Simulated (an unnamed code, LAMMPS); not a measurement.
## Amorphous Si0.40C0.60 (202 atoms): cost and accuracy of settings

Aim: see how far forces, energy and pressure of amorphous Si0.40C0.60 (202 atoms) move when the settings change, and what each change costs. A setting counts as converged where the r.m.s. difference of forces stays under 1 % of the r.m.s. force.

Main program and level: unnamed code; Kohn-Sham DFT, PBE, PAW (set soft_2), plane waves.

## (1) Set-up

The cell holds 202 atoms: 81 Si and 121 C. Cell: a = 12.910 Å, b = 12.910 Å, c = 12.910 Å, α = 90.0°, β = 90.0°, γ = 90.0°. 202 atoms (81 Si, 121 C) placed at random at 2.88 g/cm³, melted at 4500 K for 10 ps at fixed volume with the Erhart-Albe potential (Erhart and Albe, Phys. Rev. B 71, 035211 (2005)). Quenched from 4500 K to 700 K at 100 K/ps and fixed volume, held 5 ps, then minimised at fixed cell.

What the set-up can't give: The quench rate of 100 K/ps far exceeds what a furnace or splat quench reaches, so expect more defects and frozen-in strain than in a real sample. The network of bonds at the start is that of the classical potential that made the cell, and needn't be the one that DFT or experiment would give. The Brillouin zone is sampled at Γ only, in a cell whose shortest periodic width is 13 Å.

## (2) Making the structure

A classical potential makes the cell.

This step: classical MD, Erhart-Albe potential (Erhart and Albe, Phys. Rev. B 71, 035211 (2005)) (LAMMPS 22 Jul 2025 - Update 4).

Input file in.lmp:

```
# melt-quench of Si81C121
units metal
atom_style atomic
boundary p p p
region box block 0 12.9103 0 12.9103 0 12.9103
create_box 2 box
mass 1 28.0850   # Si
mass 2 12.0110   # C
create_atoms 1 random 81 179359 NULL overlap 1.58 maxtry 2000
create_atoms 2 random 121 179366 NULL overlap 1.58 maxtry 2000
pair_style tersoff
pair_coeff * * SiC_Erhart-Albe.tersoff Si C
neigh_modify delay 0 every 1 check yes
thermo_style custom step time temp pe press density
thermo_modify norm yes
timestep 0.0005
thermo 100
min_style cg
minimize 1e-4 1e-4 200 2000
reset_timestep 0
velocity all create 4500 179360 mom yes dist gaussian
fix lim all nve/limit 0.05
fix lan all langevin 4500 4500 0.05 179361 zero yes
thermo 500
run 1000 post no
unfix lim
unfix lan
thermo 3333
fix md all nvt temp 4500 4500 0.05
run 20000 post no
unfix md
thermo 7600
fix md all nvt temp 4500 700 0.05
run 76000 post no
unfix md
thermo 5000
fix md all nvt temp 700 700 0.05
run 10000 post no
unfix md
thermo 100
min_style cg
minimize 0 1e-3 2000 20000
write_dump all custom glass.dump id type xs ys zs modify sort id
```

Launch:

```
> lmp -in in.lmp -log none -nocite
```

Numbers of over 12 decimals in the logs are rounded to 6 here.

Output:

```text
LAMMPS (22 Jul 2025 - Update 4)
Created orthogonal box = (0 0 0) to (12.9103 12.9103 12.9103)
Created 81 atoms
Created 121 atoms
   Step          Time           Temp          PotEng         Press         Density
         0   0              0             -1.544871       849807.61      2.8770084
        61   0.0305         0             -5.0875136      207123.04      2.8770084
Minimization stats:
  Stopping criterion = energy tolerance
  Energy initial, next-to-last, final =
     -1.54487100795922  -5.08700536077042  -5.08751357177978
  Force two-norm initial, final = 263.99371 24.494204
  Iterations, force evaluations = 61 99
   Step          Time           Temp          PotEng         Press         Density
         0   0              4500          -5.0875136      265157.14      2.8770084
       500   0.25           5193.0566     -5.0628935      353946.22      2.8770084
      1000   0.5            4246.8567     -5.1118605      312419.74      2.8770084
   Step          Time           Temp          PotEng         Press         Density
      1000   0.5            4246.8567     -5.1118605      312419.74      2.8770084
[... 1 lines left out ...]
      6666   3.333          4536.7083     -5.3068641      250668.54      2.8770084
      9999   4.9995         4179.8101     -5.2141751      312260.26      2.8770084
     13332   6.666          4768.5355     -5.1886117      275067.99      2.8770084
     16665   8.3325         4455.5298     -5.1638712      302856.47      2.8770084
     19998   9.999          4912.9851     -5.3098224      318129.68      2.8770084
[... 1 line left out ...]
   Step          Time           Temp          PotEng         Press         Density
[... 12 lines left out ...]
   Step          Time           Temp          PotEng         Press         Density
[... 4 lines left out ...]
   Step          Time           Temp          PotEng         Press         Density
[... 17 lines left out ...]
    108700   54.35          772.744       -6.0896394      54338.939      2.8770084
    108800   54.4           772.744       -6.0896394      54338.939      2.8770084
    108900   54.45          772.744       -6.0896394      54338.939      2.8770084
    109000   54.5           772.744       -6.0896394      54338.939      2.8770084
Minimization stats:
  Stopping criterion = max iterations
  Energy initial, next-to-last, final =
     -5.99568014000293  -6.08963939336933  -6.08963939336933
  Force two-norm initial, final = 44.620907 0.25401037
  Iterations, force evaluations = 2000 15614
```

## (3) Plane-wave single point

This run is the reference for what follows, at a cutoff of 420 eV.

Input file input.yaml:

```yaml
crystal:
  lattice:
    - [12.9103, 0.0, 0.0]
    - [0.0, 12.9103, 0.0]
    - [0.0, 0.0, 12.9103]
  atoms:
    - { symbol: Si, position: [0.20006, 0.23198, 0.22021] }
    - { symbol: Si, position: [0.92919, 0.87538, 0.18492] }
    - { symbol: Si, position: [0.60734, 0.51675, 0.28989] }
    - { symbol: Si, position: [0.58834, 0.83175, 0.91888] }
    - { symbol: Si, position: [0.30576, 0.21157, 0.9869] }
    - { symbol: Si, position: [0.5668, 0.56344, 0.96047] }
    - { symbol: Si, position: [0.03474, 0.47972, 0.62998] }
    - { symbol: Si, position: [0.38915, 0.81564, 0.05268] }
    - { symbol: Si, position: [0.53731, 0.73855, 0.37155] }
    - { symbol: Si, position: [0.60251, 0.87468, 0.60118] }
    - { symbol: Si, position: [0.39132, 0.8734, 0.23325] }
    - { symbol: Si, position: [0.34064, 0.0356, 0.28225] }
    - { symbol: Si, position: [0.0826, 0.72728, 0.01656] }
    - { symbol: Si, position: [0.85273, 0.24678, 0.84477] }
    - { symbol: Si, position: [0.03856, 0.25757, 0.05826] }
    - { symbol: Si, position: [0.6888, 0.08518, 0.6235] }
    - { symbol: Si, position: [0.45472, 0.03905, 0.01939] }
    - { symbol: Si, position: [0.86066, 0.18227, 0.50715] }
    - { symbol: Si, position: [0.40452, 0.79176, 0.48973] }
    - { symbol: Si, position: [0.74373, 0.57712, 0.93785] }
    - { symbol: Si, position: [0.40721, 0.42745, 0.17786] }
    - { symbol: Si, position: [0.45396, 0.43965, 0.4414] }
    - { symbol: Si, position: [0.66887, 0.37895, 0.07934] }
    - { symbol: Si, position: [0.18299, 0.59099, 0.84521] }
    - { symbol: Si, position: [0.94138, 0.69555, 0.60506] }
    - { symbol: Si, position: [0.49206, 0.0461, 0.73446] }
    - { symbol: Si, position: [0.1684, 0.71384, 0.61901] }
    - { symbol: Si, position: [0.4554, 0.41588, 0.95177] }
    - { symbol: Si, position: [0.12208, 0.49593, 0.38194] }
    - { symbol: Si, position: [0.01191, 0.66184, 0.17868] }
    - { symbol: Si, position: [0.2618, 0.58208, 0.45714] }
    - { symbol: Si, position: [0.09448, 0.11631, 0.31508] }
    [... 164 atom lines left out ...]
    - { symbol: C, position: [0.12326, 0.85065, 0.2721] }
    - { symbol: C, position: [0.12188, 0.94306, 0.63972] }
    - { symbol: C, position: [0.78456, 0.15837, 0.05124] }
    - { symbol: C, position: [0.26971, 0.25512, 0.70894] }
    - { symbol: C, position: [0.63234, 0.23448, 0.77889] }
    - { symbol: C, position: [0.38801, 0.36721, 0.54432] }
kpoints:
  mp_grid: { grid: [1, 1, 1] }
hamiltonian:
  xc: pbe
scf:
  occupations: { method: fermi_dirac, width: 0.025 }
output:
  forces: true
  stress: true
  populations: true
  dos:
    method: { smearing: { sigma: 0.1 } }
    de: 0.1
    projected: { site_lists: { C: [C], Si: [Si] } }
  eigenvalues: true
  write_density: true
  write_potential: true
  volumetric_format: npy
  elf: true
```

Launch:

```
> dft run input.yaml --threads 4 --pin off --max-ram 8192MiB --backend cpu --events-out ev --progress --plain --runs-dir out
```

Output:

```text
Engine: dft, aarch64-unknown-linux-gnu
Pseudopotentials: kind: paw
Pseudopotential: Si, paw, valence charge 4, recommended cutoff 420 eV (normal), Si.paw
Pseudopotential: C, paw, valence charge 4, recommended cutoff 420 eV (normal), C.paw
[... 5 lines on functional and potentials left out ...]
Crystal: 202 atoms, lattice volume = 2151.835 Å³
Basis set: ecut = 420 eV, 42115 PW (Γ), exchange–correlation on 180×180×180 points (8 copies of the dense FFT grid, shifted against one another)
Bands: 606, of which v1, the nominal top of the filled ones, is band 404 counted from 1 (403 counted from 0)
Symmetry: 1 space group operations
Space group: P1 (ITA 1), of the structure as read, at distance tolerance 1.3e-4 Å
k-points: 1
[... 5 lines on functional and potentials left out ...]
Initial density: superposition of atomic densities (neutral atoms: chi_scale 0, normalization atom), corrected by the library's trained network
Initial wavefunctions: pseudopotential atomic-orbital guess
Functional: x = pbe(κ = 0.804, μ = 0.219515), c = pbe(β = 0.066725)
SCF iter   1: F=—  HF=-81720.528470 eV  |F-HF|=—  |Δ(HF+E_count)|=         —  Δρ=9.71e-3  dr2=5.11e0  ethr=1.77e-3  ⟨swp⟩=5.0  Hψ=2542  notcnv=0  defer=167
preconditioner: auto → Kerker (q_TF=auto, 2.317 Å⁻¹)  [metal: Δε(μ)=0.008 eV  Ē_g=11.146 eV  σ=0.025 eV  W_gap=0.08  n_scr=460 (ndim 8)  ℏωp=22.8 eV  f_vac=0.000  D(μ)=70.20/eV (n_scr^D=484)]
SCF iter   2: F=—  HF=-81720.132166 eV  |F-HF|=—  |Δ(HF+E_count)|=   3.96e-1  Δρ=5.15e-3  dr2=1.78e0  ethr=6.33e-4  ⟨swp⟩=1.0  Hψ=697  notcnv=0  defer=169
SCF iter   3: F=—  HF=-81719.927769 eV  |F-HF|=—  |Δ(HF+E_count)|=   2.04e-1  Δρ=1.06e-3  dr2=8.82e-2  ethr=2.20e-4  ⟨swp⟩=3.0  Hψ=687  notcnv=0  defer=171
SCF iter   4: F=—  HF=-81719.918359 eV  |F-HF|=—  |Δ(HF+E_count)|=   9.41e-3  Δρ=3.27e-4  dr2=1.49e-2  ethr=1.09e-5  ⟨swp⟩=3.0  Hψ=806  notcnv=0  defer=176
SCF iter   5: F=—  HF=-81719.917362 eV  |F-HF|=—  |Δ(HF+E_count)|=   9.97e-4  Δρ=1.19e-4  dr2=1.81e-3  ethr=1.84e-6  ⟨swp⟩=2.0  Hψ=461  notcnv=0  defer=176
SCF iter   6: F=—  HF=-81719.917376 eV  |F-HF|=—  |Δ(HF+E_count)|=   1.44e-5  Δρ=4.49e-5  dr2=1.51e-4  ethr=2.24e-7  ⟨swp⟩=3.0  Hψ=936  notcnv=0  defer=176
SCF iter   7: F=—  HF=-81719.917317 eV  |F-HF|=—  |Δ(HF+E_count)|=   5.96e-5  Δρ=1.55e-5  dr2=2.16e-5  ethr=1.87e-8  ⟨swp⟩=3.0  Hψ=883  notcnv=0  defer=176
SCF iter   8: F=—  HF=-81719.916891 eV  |F-HF|=—  |Δ(HF+E_count)|=   4.26e-4  Δρ=6.15e-6  dr2=2.74e-6  ethr=2.67e-9  ⟨swp⟩=2.0  Hψ=887  notcnv=0  defer=176
SCF iter   9: F=—  HF=-81719.916891 eV  |F-HF|=—  |Δ(HF+E_count)|=   2.39e-7  Δρ=2.16e-6  dr2=2.75e-7  ethr=3.39e-10  ⟨swp⟩=3.0  Hψ=930  notcnv=0  defer=176
SCF iter  10: F=-81719.916891 eV  HF=-81719.916891 eV  |F-HF|=2.17e-8  |Δ(HF+E_count)|=   2.40e-8  Δρ=8.09e-7  dr2=4.46e-8  ethr=1.24e-11  ⟨swp⟩=19.0  Hψ=5142  notcnv=0
SCF 1 converged in 10 iterations: F = -81719.916891 eV  dr2 = 4.46e-8
  greatest PAW one-centre occupation: 0.681 electrons in one spin orbital (limit 2), on the C atom at site 134 (counted from 0), in its partial waves of l = 0
SCF converged after 10 iterations
Free energy (F): -81719.916891 eV
Harris-Foulkes:  -81719.916891 eV  (|F-HF|=2.17e-8)
Internal energy: -81719.768914 eV  (E = F + TS)
E sigma→0 (E₀):  -81719.842903 eV
Entropy (-TS):   -0.147976 eV (-0.733 meV/atom)
Fermi energy:    9.401180 eV
--- Per-component energies (eV) ---
  E_band       = 1634.820527
  E_kinetic    = 14315.793448
  E_local      = -18597.119131  (includes V_loc(G=0)·N_el)
  E_nonlocal   = 5350.302633
  E_hartree    = 6310.562923
  E_xc         = -10352.243443
  E_vxc        = -11084.767077  (∫ρ·V_xc dr)
  E_paw        = -53513.293738  (= ΣΔE_a)
  E_vpaw       = -970.513504  (= ΣTr[D̂ρ^β])
  E_aug_tail   = 0.001336  (compensation charges beyond the density's cutoff)
  E_ewald      = -25233.772942
  E_smearing   = -0.147976  (= −TS)
  E_closure    = -0.000000  (closes the sum)
  Σ components = -81719.916891   (vs F -81719.916891, Δ=0.00e0)
--- Forces (eV/Å), atoms counted from 1 ---
  atom   1  Si    -0.58415711    -0.26664051     0.44313298
  atom   2  Si     0.15563797    -0.07978315    -0.21294145
  atom   3  Si     0.49613228     0.75011724     0.79956468
  atom   4  Si     0.59574060     0.34265873    -0.03419545
  atom   5  Si    -0.20127195     0.01975766    -0.00103244
  atom   6  Si     0.71668792     0.03677703    -0.62251288
  atom   7  Si     0.28157062    -0.41054679    -0.22719980
  atom   8  Si    -0.21677222     0.22800743     1.26173062
  atom   9  Si     0.04881429     0.33891985    -0.46644413
  atom  10  Si     0.06811988    -0.22123224    -0.23816396
  atom  11  Si    -0.72768062     0.36721890    -1.12423119
  atom  12  Si     0.47424794    -0.13299641    -0.01732062
  atom  13  Si     0.70429920    -1.01384948    -0.00764082
  atom  14  Si     0.13440482    -0.01169342    -0.12729536
[...]
atom 201  C     -0.10315734     0.12084633     0.34036138
  atom 202  C      0.55353962     0.09047233    -0.98499380
  max |Σ_I F_I| component: 7.00e-5 eV/Å
--- Stress (GPa, compression-positive) ---
        3.339785       1.137452      -0.861807
        1.137452       2.877905       0.145833
       -0.861807       0.145833       7.151564
  P = ⅓ Tr σ = 4.4564 GPa (44.564 kbar)
--- Band table (eV) ---
  k-point 0: bands = ["-8.9777", "-8.7942", "-8.7286", "-8.6766", [... 590 levels ...], "15.8111", "15.8465", "15.8642", "15.9023", "15.9132", "15.9363", "15.9534", "15.9737", "16.0141", "16.0562", "16.0803", "16.1169"]
--- Löwdin populations: 202 sites ---
  site symbol       q [e]
     0     Si      3.7000
     1     Si      3.2184
     2     Si      3.1070
[...]
201      C      4.6292
  spilling = 0.010146 (of n_electrons = 808.000000)
```

Wall time 67 s (4 threads of Arm Neoverse V2, shared host); peak memory 3.3 GiB.

The column dr2 measures how far the density is from self-consistency, as an energy; F and HF (Harris–Foulkes) agree once it is small.

Read from the output:

```
free energy                             : -81719.9169 eV
free energy per atom                    : -404.5540 eV/atom
SCF cycles                              : 10
pressure                                : 4.456 GPa
r.m.s. force component                  : 0.8327 eV/Å
longest force                           : 3.47 eV/Å
Fermi energy                            : 9.401 eV
levels partly filled by over 2 per cent : 6
spilling of the projection              : 0.01015
```

The r.m.s. force component of 0.83 eV/Å and the pressure of 4.5 GPa set the scale for the differences below.

## (4) Dispersion D3(BJ)+ATM

Semilocal functionals miss long-range dispersion, so a term for it is added. Such a term doesn't depend on the density, so the levels stay.

This step: Kohn-Sham DFT, PBE+D3(BJ) with three-body term, PAW (set soft_2), plane waves (unnamed code).

input.yaml, as its differences from that of step 3:

```diff
@@ -11,2 +11,3 @@
   xc: pbe
+  dispersion: d3bjatm
 scf:
@@ -22,5 +23 @@
   eigenvalues: true
-  write_density: true
-  write_potential: true
-  volumetric_format: npy
-  elf: true
```

Output:

```text
[...]
Crystal: 202 atoms, lattice volume = 2151.835 Å³
Basis set: ecut = 420 eV, 42115 PW (Γ), exchange–correlation on 180×180×180 points (8 copies of the dense FFT grid, shifted against one another)
Bands: 606, of which v1, the nominal top of the filled ones, is band 404 counted from 1 (403 counted from 0)
Symmetry: 1 space group operations
[...]
k-points: 1
[...]
SCF iter   1: F=—  HF=-81769.400066 eV  |F-HF|=—  |Δ(HF+E_count)|=         —  Δρ=9.71e-3  dr2=5.11e0  ethr=1.77e-3  ⟨swp⟩=5.0  Hψ=2542  notcnv=0  defer=167
[...]
SCF iter   9: F=—  HF=-81768.788487 eV  |F-HF|=—  |Δ(HF+E_count)|=   2.39e-7  Δρ=2.16e-6  dr2=2.75e-7  ethr=3.39e-10  ⟨swp⟩=3.0  Hψ=930  notcnv=0  defer=176
SCF iter  10: F=-81768.788487 eV  HF=-81768.788487 eV  |F-HF|=2.17e-8  |Δ(HF+E_count)|=   2.43e-8  Δρ=8.07e-7  dr2=4.46e-8  ethr=1.24e-11  ⟨swp⟩=15.0  Hψ=3284  notcnv=0
SCF 1 converged in 10 iterations: F = -81768.788487 eV  dr2 = 4.46e-8
[...]
SCF converged after 10 iterations
Free energy (F): -81768.788487 eV
[...]
Internal energy: -81768.640510 eV  (E = F + TS)
E sigma→0 (E₀):  -81768.714498 eV
Entropy (-TS):   -0.147976 eV (-0.733 meV/atom)
Fermi energy:    9.401180 eV
[...]
Σ components = -81768.788487   (vs F -81768.788487, Δ=0.00e0)
--- Forces (eV/Å), atoms counted from 1 ---
  atom   1  Si    -0.57842093    -0.26065413     0.44057471
  atom   2  Si     0.09354584    -0.08335421    -0.36401282
  atom   3  Si     0.49894084     0.73205478     0.84315816
  atom   4  Si     0.62356351     0.37920464    -0.00145170
[...]
atom 202  C      0.55268256     0.18511346    -0.95507084
  max |Σ_I F_I| component: 7.60e-5 eV/Å
--- Stress (GPa, compression-positive) ---
        0.740837       1.199468      -0.867406
        1.199468       0.265613       0.124000
       -0.867406       0.124000       4.641249
  P = ⅓ Tr σ = 1.8826 GPa (18.826 kbar)
--- Band table (eV) ---
[...]
--- Löwdin populations: 202 sites ---
  site symbol       q [e]
     0     Si      3.7000
     1     Si      3.2184
     2     Si      3.1070
[...]
201      C      4.6292
  spilling = 0.010146 (of n_electrons = 808.000000)
```

It took 67 s on 4 threads; peak memory 3.3 GiB; 4.3 min of CPU time.

Forces differ from the reference by 38 meV/Å r.m.s., 4.6 % of their size; the pressure by -2.6 GPa.

(Continued in part 2 of 2.)

[Logs are printed without paths, hosts, clocks, repeated set-up lines and the standing remarks that a program may print on its own settings, such as how far it seeks lower states.]

[Hosts, paths, dates, database ids (printed as entryN), source tags and the programs' standing remarks are cut or masked in the printed files.]
